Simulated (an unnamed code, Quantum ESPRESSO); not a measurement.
# Mode couplings of Ti (P6_3/mmc) in a second program, part 2 of 4

Each step names its level of theory.

So far. Step 2 (Relaxing tightly for phonons): The largest force is now zero by symmetry and the largest stress component 0.0049 GPa. Step 3 (Ground state with pw.x): With these potentials, mesh and smearing the cell is at 0.18 GPa. The relaxed cell has a = 2.938, c = 4.653 Å (conventional setting).

### Step 4. Phonons and couplings with ph.x: Fermi–Dirac smearing of 0.1 eV

Level of this step: DFT PBE, scalar-relativistic, plane waves, GBRV ultrasoft pseudopotentials (Quantum ESPRESSO).

ph.x gives each mode's frequency and linewidth; λ of a mode follows from Gaussian double-delta sums over the k mesh, here at four widths.

Contents of ph.in:

```
phonons and couplings
&INPUTPH
  prefix          = 'x'
  outdir          = './tmp'
  tr2_ph          = 1.0d-15
  fildyn          = 'x.dyn'
  fildvscf        = 'dvscf'
  ldisp           = .true.
  nq1             = 3
  nq2             = 3
  nq3             = 2
  electron_phonon = 'simple'
  el_ph_ngauss    = 0
  el_ph_sigma     = 0.00734986
  el_ph_nsigma    = 4
  alpha_mix(1)    = 0.5
  amass(1)        = 47.867
/
```

Command:

```console
$ OMP_NUM_THREADS=1 mpirun -n 4 ph.x -nk 4 -in ph.in > ph.x.log
```

Log:

```text
[banner, memory and clock lines left out]
Program PHONON v.7.5

     ./tmp/x.save/

     IMPORTANT: XC functional enforced from input :
     Exchange-correlation= PBE
                           (   1   4   3   4   0   0   0)
     Any further DFT definition will be discarded
     Please, verify this is what you really want

     G-vector sticks info

     Check: negative core charge=   -0.000016

     negative rho (up, down):  1.559E-03 0.000E+00
     Reading collected, re-writing distributed wavefunctions in ./tmp/

     Dynamical matrices for ( 3, 3, 2)  uniform grid of q-points
     (   6 q-points):
       N         xq(1)         xq(2)         xq(3)
       1   0.000000000   0.000000000   0.000000000
       2   0.000000000   0.000000000  -0.315694136
       3   0.000000000   0.384900179   0.000000000
       4   0.000000000   0.384900179  -0.315694136
       5   0.333333333   0.577350269   0.000000000
       6   0.333333333   0.577350269  -0.315694136

     Number and degeneracy of irreps per q-point
       N         xq(1)         xq(2)         xq(3)   N irreps
       1   0.000000000   0.000000000   0.000000000       4
        1   2   1   2
       2   0.000000000   0.000000000  -0.315694136       2
        2   4
       3   0.000000000   0.384900179   0.000000000       6
     No degeneracy
       4   0.000000000   0.384900179  -0.315694136       6
     No degeneracy
       5   0.333333333   0.577350269   0.000000000       4
        1   1   2   2
       6   0.333333333   0.577350269  -0.315694136       3
        2   2   2

     Saving dvscf to file. Distribute only q points, not irreducible representations.

     Calculation of q =    0.0000000   0.0000000   0.0000000

     phonons and couplings

     bravais-lattice index     =            4
     lattice parameter (alat)  =       5.5512  a.u.
     unit-cell volume          =     234.6388 (a.u.)^3
     number of atoms/cell      =            2
     number of atomic types    =            1
     kinetic-energy cut-off    =      45.0000  Ry
     charge density cut-off    =     360.0000  Ry
     convergence threshold     =      1.0E-15
     beta                      =       0.5000
     number of iterations used =            4
     Exchange-correlation= PBE
                           (   1   4   3   4   0   0   0)

     celldm(1)=    5.55122  celldm(2)=    0.00000  celldm(3)=    1.58381
     celldm(4)=    0.00000  celldm(5)=    0.00000  celldm(6)=    0.00000

     crystal axes: (cart. coord. in units of alat)
               a(1) = (  1.0000  0.0000  0.0000 )
               a(2) = ( -0.5000  0.8660  0.0000 )
               a(3) = (  0.0000  0.0000  1.5838 )

     reciprocal axes: (cart. coord. in units 2 pi/alat)
               b(1) = (  1.0000  0.5774 -0.0000 )
               b(2) = (  0.0000  1.1547  0.0000 )
               b(3) = (  0.0000 -0.0000  0.6314 )

     Atoms inside the unit cell:

     Cartesian axes

     site n.  atom      mass           positions (alat units)
        1  Ti     47.8670   tau(    1) = (   -0.00000    0.57735    0.39595  )
        2  Ti     47.8670   tau(    2) = (    0.50000    0.28868    1.18786  )

     Computing dynamical matrix for
                    q = (   0.0000000   0.0000000   0.0000000 )

     25 Sym.Ops. (with q -> -q+G )

     G cutoff =  281.0088  (  27077 G-vectors)     FFT grid: ( 36, 36, 54)
     G cutoff =  140.5044  (   9535 G-vectors)  smooth grid: ( 24, 24, 40)

     number of k points=    76  Fermi-Dirac smearing, width (Ry)=  0.0073

     PseudoPot. # 1 for Ti read from file:
     ./pseudo/Ti.upf
     Pseudo is Ultrasoft + core correction, Zval = 12.0
     Using radial grid of  851 points,  6 beta functions with:
                l(1) =   0
                l(2) =   0
                l(3) =   1
                l(4) =   1
                l(5) =   2
                l(6) =   2
     Q(r) pseudized with  6 coefficients,  rinner =    1.000   1.000   1.000
                                                       1.000   1.000

     Mode symmetry, D_6h(6/mmm) point group:

     Atomic displacements:
     There are    4 irreducible representations

     Representation     1      1 modes -  To be done

     Representation     2      2 modes -  To be done

     Representation     3      1 modes -  To be done

     Representation     4      2 modes -  To be done

     Alpha used in Ewald sum =   2.8000

     negative rho (up, down):  1.559E-03 0.000E+00

     Representation #   1 mode #   1

     Self-consistent Calculation

     Pert. #  1: Fermi energy shift (Ry) =    -1.4456E-19     0.0000E+00

      thresh= 1.000E-02 alpha_mix =  0.500 |ddv_scf|^2 =  3.333E-04

     Pert. #  1: Fermi energy shift (Ry) =    -9.0350E-21     9.7958E-40

      thresh= 1.826E-03 alpha_mix =  0.500 |ddv_scf|^2 =  1.768E-04

     Pert. #  1: Fermi energy shift (Ry) =     3.6140E-20     0.0000E+00

      thresh= 1.329E-03 alpha_mix =  0.500 |ddv_scf|^2 =  6.413E-08

     Pert. #  1: Fermi energy shift (Ry) =    -3.6140E-20     0.0000E+00

      thresh= 2.532E-05 alpha_mix =  0.500 |ddv_scf|^2 =  2.257E-09

     Pert. #  1: Fermi energy shift (Ry) =    -3.6140E-20    -7.6530E-42

      thresh= 4.751E-06 alpha_mix =  0.500 |ddv_scf|^2 =  7.023E-11

     Pert. #  1: Fermi energy shift (Ry) =     0.0000E+00     0.0000E+00

      thresh= 8.380E-07 alpha_mix =  0.500 |ddv_scf|^2 =  1.447E-12

     Pert. #  1: Fermi energy shift (Ry) =     3.6140E-20     0.0000E+00

      thresh= 1.203E-07 alpha_mix =  0.500 |ddv_scf|^2 =  2.678E-15

     Pert. #  1: Fermi energy shift (Ry) =     0.0000E+00     0.0000E+00

      thresh= 5.175E-09 alpha_mix =  0.500 |ddv_scf|^2 =  6.687E-16

     End of self-consistent calculation

     Convergence has been achieved

     Representation #   2 modes #   2   3

     Self-consistent Calculation

     Pert. #  1: Fermi energy shift (Ry) =     4.4272E-19    -1.4349E-42
     Pert. #  2: Fermi energy shift (Ry) =    -3.1623E-19     0.0000E+00

      thresh= 1.000E-02 alpha_mix =  0.500 |ddv_scf|^2 =  3.331E-06

     Pert. #  1: Fermi energy shift (Ry) =     3.6140E-20    -4.7831E-42
     Pert. #  2: Fermi energy shift (Ry) =     5.4210E-20     5.2614E-42

      thresh= 1.825E-04 alpha_mix =  0.500 |ddv_scf|^2 =  6.737E-08

     Pert. #  1: Fermi energy shift (Ry) =    -8.1315E-19    -9.5662E-43
     Pert. #  2: Fermi energy shift (Ry) =     5.0596E-19     4.7831E-43

      thresh= 2.595E-05 alpha_mix =  0.500 |ddv_scf|^2 =  2.273E-09

     Pert. #  1: Fermi energy shift (Ry) =    -3.7947E-19     2.1524E-42
     Pert. #  2: Fermi energy shift (Ry) =     1.8974E-19    -2.3915E-43

      thresh= 4.768E-06 alpha_mix =  0.500 |ddv_scf|^2 =  2.655E-11

[...]
number of electrons       =        24.00
     number of Kohn-Sham states=           22
     kinetic-energy cutoff     =      45.0000  Ry
     charge density cutoff     =     360.0000  Ry
     Exchange-correlation= PBE
                           (   1   4   3   4   0   0   0)

     celldm(1)=   5.551222  celldm(2)=   0.000000  celldm(3)=   1.583811
     celldm(4)=   0.000000  celldm(5)=   0.000000  celldm(6)=   0.000000

     crystal axes: (cart. coord. in units of alat)
               a(1) = (   1.000000   0.000000   0.000000 )
               a(2) = (  -0.500000   0.866025   0.000000 )
               a(3) = (   0.000000   0.000000   1.583811 )

     reciprocal axes: (cart. coord. in units 2 pi/alat)
               b(1) = (  1.000000  0.577350 -0.000000 )
               b(2) = (  0.000000  1.154701  0.000000 )
               b(3) = (  0.000000 -0.000000  0.631388 )

     PseudoPot. # 1 for Ti read from file:
     ./pseudo/Ti.upf
     Pseudo is Ultrasoft + core correction, Zval = 12.0
     Using radial grid of  851 points,  6 beta functions with:
[...]
l(5) =   2
                l(6) =   2
     Q(r) pseudized with  6 coefficients,  rinner =    1.000   1.000   1.000
                                                       1.000   1.000

     atomic species   valence    mass     pseudopotential
     Ti               12.00    47.86700     Ti( 1.00)

     24 Sym. Ops., with inversion, found

   Cartesian axes

     site n.     atom                  positions (alat units)
         1        Ti     tau(   1) = (  -0.0000000   0.5773503   0.3959529  )
         2        Ti     tau(   2) = (   0.5000000   0.2886751   1.1878586  )

     number of k points=   248  Fermi-Dirac smearing, width (Ry)=  0.0073

     Number of k-points >= 100: set verbosity='high' to print them.

     Dense  grid:    27077 G-vectors     FFT dimensions: (  36,  36,  54)

     Smooth grid:     9535 G-vectors     FFT dimensions: (  24,  24,  40)

     Check: negative core charge=   -0.000016

     The potential is recalculated from file :
     ./tmp/_ph0/x.q_6/x.save/charge-density

     negative rho (up, down):  1.559E-03 0.000E+00
     Starting wfcs are   20 atomic +    2 random wfcs

     Band Structure Calculation
     Davidson diagonalization with overlap

     ethr =  4.17E-11,  avg # of iterations = 12.8

     End of band structure calculation

     Number of k-points >= 100: set verbosity='high' to print the bands.

     the Fermi energy is    13.3729 ev

     Writing config to output data dir ./tmp/_ph0/x.q_6/x.save/ :
     XML data file

     phonons and couplings

     bravais-lattice index     =            4
     lattice parameter (alat)  =       5.5512  a.u.
     unit-cell volume          =     234.6388 (a.u.)^3
     number of atoms/cell      =            2
     number of atomic types    =            1
     kinetic-energy cut-off    =      45.0000  Ry
     charge density cut-off    =     360.0000  Ry
     convergence threshold     =      1.0E-15
     beta                      =       0.5000
     number of iterations used =            4
     Exchange-correlation= PBE
                           (   1   4   3   4   0   0   0)

     celldm(1)=    5.55122  celldm(2)=    0.00000  celldm(3)=    1.58381
     celldm(4)=    0.00000  celldm(5)=    0.00000  celldm(6)=    0.00000

     crystal axes: (cart. coord. in units of alat)
               a(1) = (  1.0000  0.0000  0.0000 )
               a(2) = ( -0.5000  0.8660  0.0000 )
               a(3) = (  0.0000  0.0000  1.5838 )

     reciprocal axes: (cart. coord. in units 2 pi/alat)
               b(1) = (  1.0000  0.5774 -0.0000 )
               b(2) = (  0.0000  1.1547  0.0000 )
               b(3) = (  0.0000 -0.0000  0.6314 )

     Atoms inside the unit cell:

     Cartesian axes

     site n.  atom      mass           positions (alat units)
        1  Ti     47.8670   tau(    1) = (   -0.00000    0.57735    0.39595  )
        2  Ti     47.8670   tau(    2) = (    0.50000    0.28868    1.18786  )

     Computing dynamical matrix for
                    q = (   0.3333333   0.5773503  -0.3156941 )

     12 Sym.Ops. (no q -> -q+G )

     G cutoff =  281.0088  (  27077 G-vectors)     FFT grid: ( 36, 36, 54)
     G cutoff =  140.5044  (   9535 G-vectors)  smooth grid: ( 24, 24, 40)

     number of k points=   248  Fermi-Dirac smearing, width (Ry)=  0.0073

     PseudoPot. # 1 for Ti read from file:
     ./pseudo/Ti.upf
     Pseudo is Ultrasoft + core correction, Zval = 12.0
     Using radial grid of  851 points,  6 beta functions with:
                l(1) =   0
                l(2) =   0
                l(3) =   1
                l(4) =   1
                l(5) =   2
                l(6) =   2
     Q(r) pseudized with  6 coefficients,  rinner =    1.000   1.000   1.000
                                                       1.000   1.000

     Atomic displacements:
     There are    3 irreducible representations

     Representation     1      2 modes -  To be done

     Representation     2      2 modes -  To be done

     Representation     3      2 modes -  To be done

     Alpha used in Ewald sum =   2.8000

     negative rho (up, down):  1.559E-03 0.000E+00

     Representation #   1 modes #   1   2

     Self-consistent Calculation

[...]
End of self-consistent calculation

     Convergence has been achieved

     Representation #   2 modes #   3   4

     Self-consistent Calculation

[...]
End of self-consistent calculation

     Convergence has been achieved

     Representation #   3 modes #   5   6

     Self-consistent Calculation

      thresh= 1.000E-02 alpha_mix =  0.500 |ddv_scf|^2 =  2.412E-05

      thresh= 4.911E-04 alpha_mix =  0.500 |ddv_scf|^2 =  4.685E-06

      thresh= 2.165E-04 alpha_mix =  0.500 |ddv_scf|^2 =  1.187E-08

      thresh= 1.089E-05 alpha_mix =  0.500 |ddv_scf|^2 =  6.680E-10

      thresh= 2.585E-06 alpha_mix =  0.500 |ddv_scf|^2 =  7.678E-12

      thresh= 2.771E-07 alpha_mix =  0.500 |ddv_scf|^2 =  4.924E-13

      thresh= 7.017E-08 alpha_mix =  0.500 |ddv_scf|^2 =  3.021E-14

      thresh= 1.738E-08 alpha_mix =  0.500 |ddv_scf|^2 =  6.881E-16

     End of self-consistent calculation

     Convergence has been achieved

     Number of q in the star =    2
     List of q in the star:
          1   0.333333333   0.577350269  -0.315694136
          2  -0.333333333  -0.577350269   0.315694136

     Diagonalizing the dynamical matrix

     q = (    0.333333333   0.577350269  -0.315694136 )

 **************************************************************************
     freq (    1) =       2.082504 [THz] =      69.464847 [cm-1]
     freq (    2) =       2.082504 [THz] =      69.464847 [cm-1]
     freq (    3) =       7.344518 [THz] =     244.986756 [cm-1]
     freq (    4) =       7.344518 [THz] =     244.986756 [cm-1]
     freq (    5) =       7.641345 [THz] =     254.887820 [cm-1]
     freq (    6) =       7.641345 [THz] =     254.887820 [cm-1]
 **************************************************************************

     Gaussian Broadening:   0.007 Ry, ngauss=   0
     DOS = 14.339619 states/spin/Ry/Unit Cell at Ef= 13.417553 eV
     double delta at Ef =844.256194
[...]
Gaussian Broadening:   0.015 Ry, ngauss=   0
     DOS = 15.041716 states/spin/Ry/Unit Cell at Ef= 13.385422 eV
     double delta at Ef =682.495467
[...]
Gaussian Broadening:   0.022 Ry, ngauss=   0
     DOS = 15.828061 states/spin/Ry/Unit Cell at Ef= 13.358955 eV
     double delta at Ef =600.933144
[...]
lambda(    5)=  0.0680   gamma=   60.00 GHz
     lambda(    6)=  0.0680   gamma=   60.00 GHz

     Gaussian Broadening:   0.029 Ry, ngauss=   0
     DOS = 17.098098 states/spin/Ry/Unit Cell at Ef= 13.338081 eV
     double delta at Ef =609.206891
     lambda(    1)=  1.0454   gamma=   74.03 GHz
     lambda(    2)=  1.0454   gamma=   74.03 GHz
     lambda(    3)=  0.0387   gamma=   34.07 GHz
     lambda(    4)=  0.0387   gamma=   34.07 GHz
     lambda(    5)=  0.0695   gamma=   66.26 GHz
     lambda(    6)=  0.0695   gamma=   66.26 GHz
```

Numbers from this step:

| Item | Value |
| --- | --- |
| highest frequency, solved or plainly interpolated | 275.8 cm⁻¹ |
| omega log against width | 13.49, 13.74, 14.65, 15.27 meV, at widths 0.1 to 0.4 eV |

As ph.x prints them, no sum rule imposed; at the zone centre the sum is no linewidth. Double-delta sums:

```csv
q1,q2,q3,star,mode,omega (meV),"lambda_q, sigma 0.1 eV","lambda_q, sigma 0.2 eV","lambda_q, sigma 0.3 eV","lambda_q, sigma 0.4 eV",half width at sigma 0.2 (meV)
0,0,0,1,1,0.8403,0,0,0,0,8.27e-5
0,0,0,1,2,0.8403,0,0,0,0,8.27e-5
0,0,0,1,3,0.9117,0,0,0,0,8.27e-5
0,0,0,1,4,15.24,0.5723,0.3779,0.2687,0.2238,0.3048
0,0,0,1,5,15.24,0.5723,0.3779,0.2687,0.2238,0.3048
0,0,0,1,6,23.59,0.7008,0.4099,0.3002,0.2731,0.7924
0,0,0.5,1,1,11.22,0.0705,0.1384,0.138,0.1359,0.06059
0,0,0.5,1,2,11.22,0.0705,0.1384,0.138,0.1359,0.06059
0,0,0.5,1,3,11.22,0.0705,0.1384,0.138,0.1359,0.06059
0,0,0.5,1,4,11.22,0.0705,0.1384,0.138,0.1359,0.06059
0,0,0.5,1,5,23.24,0.024,0.0866,0.1005,0.0951,0.1624
0,0,0.5,1,6,23.24,0.024,0.0866,0.1005,0.0951,0.1624
0,0.3333,0,6,1,10.66,0.2873,0.2472,0.2382,0.2575,0.09752
0,0.3333,0,6,2,13,0.0999,0.1301,0.1554,0.1795,0.07639
0,0.3333,0,6,3,24.9,0.208,0.1294,0.121,0.1177,0.2787
0,0.3333,0,6,4,25.27,0.0411,0.0771,0.1099,0.135,0.1709
0,0.3333,0,6,5,26.09,0.0136,0.0222,0.027,0.0338,0.05252
0,0.3333,0,6,6,29.12,0.0349,0.0466,0.0578,0.0718,0.1371
0,0.3333,0.5,6,1,19.76,0.0089,0.0199,0.037,0.0543,0.02696
0,0.3333,0.5,6,2,19.76,0.0089,0.0199,0.037,0.0543,0.02696
0,0.3333,0.5,6,3,19.87,0.0588,0.067,0.0833,0.0947,0.09198
0,0.3333,0.5,6,4,19.87,0.0588,0.067,0.0833,0.0947,0.09198
0,0.3333,0.5,6,5,30.35,0.0321,0.0499,0.0687,0.0792,0.1596
0,0.3333,0.5,6,6,30.35,0.0321,0.0499,0.0687,0.0792,0.1596
0.3333,0.3333,0,2,1,21.2,0.1114,0.1534,0.1628,0.1595,0.2396
0.3333,0.3333,0,2,2,21.2,0.1114,0.1534,0.1628,0.1595,0.2396
0.3333,0.3333,0,2,3,23.55,0.3765,0.2563,0.2001,0.1773,0.4939
0.3333,0.3333,0,2,4,23.55,0.3765,0.2563,0.2001,0.1773,0.4939
0.3333,0.3333,0,2,5,27.03,0.0288,0.0502,0.0518,0.0553,0.1273
0.3333,0.3333,0,2,6,34.2,0.044,0.0387,0.0374,0.039,0.157
0.3333,0.3333,0.5,2,1,8.613,1.577,1.48,1.2,1.045,0.3814
0.3333,0.3333,0.5,2,2,8.613,1.577,1.48,1.2,1.045,0.3814
0.3333,0.3333,0.5,2,3,30.37,0.0344,0.0343,0.0347,0.0387,0.1098
0.3333,0.3333,0.5,2,4,30.37,0.0344,0.0343,0.0347,0.0387,0.1098
0.3333,0.3333,0.5,2,5,31.6,0.0746,0.0728,0.068,0.0695,0.2526
0.3333,0.3333,0.5,2,6,31.6,0.0746,0.0728,0.068,0.0695,0.2526
```

Mean over the q mesh without its centre; few wavevectors enter, so none of the widths can be taken as converged. Table of coupling constant λ, lambda by Gaussian width:

```csv
Gaussian width (eV),"coupling constant λ, lambda"
0.100,0.852
0.200,0.85
0.300,0.831
0.400,0.847
```

λ runs from 0.852 at 0.1 eV to 0.847 at 0.4 eV.

(Part 2 of 4 ends here.)

[Logs are printed without paths, hosts, clocks, repeated set-up lines and the standing remarks that a program may print on its own settings, such as how far it seeks lower states.]

[Hosts, paths, dates, database ids (printed as entryN), source tags and the programs' standing remarks are cut or masked in the printed files.]
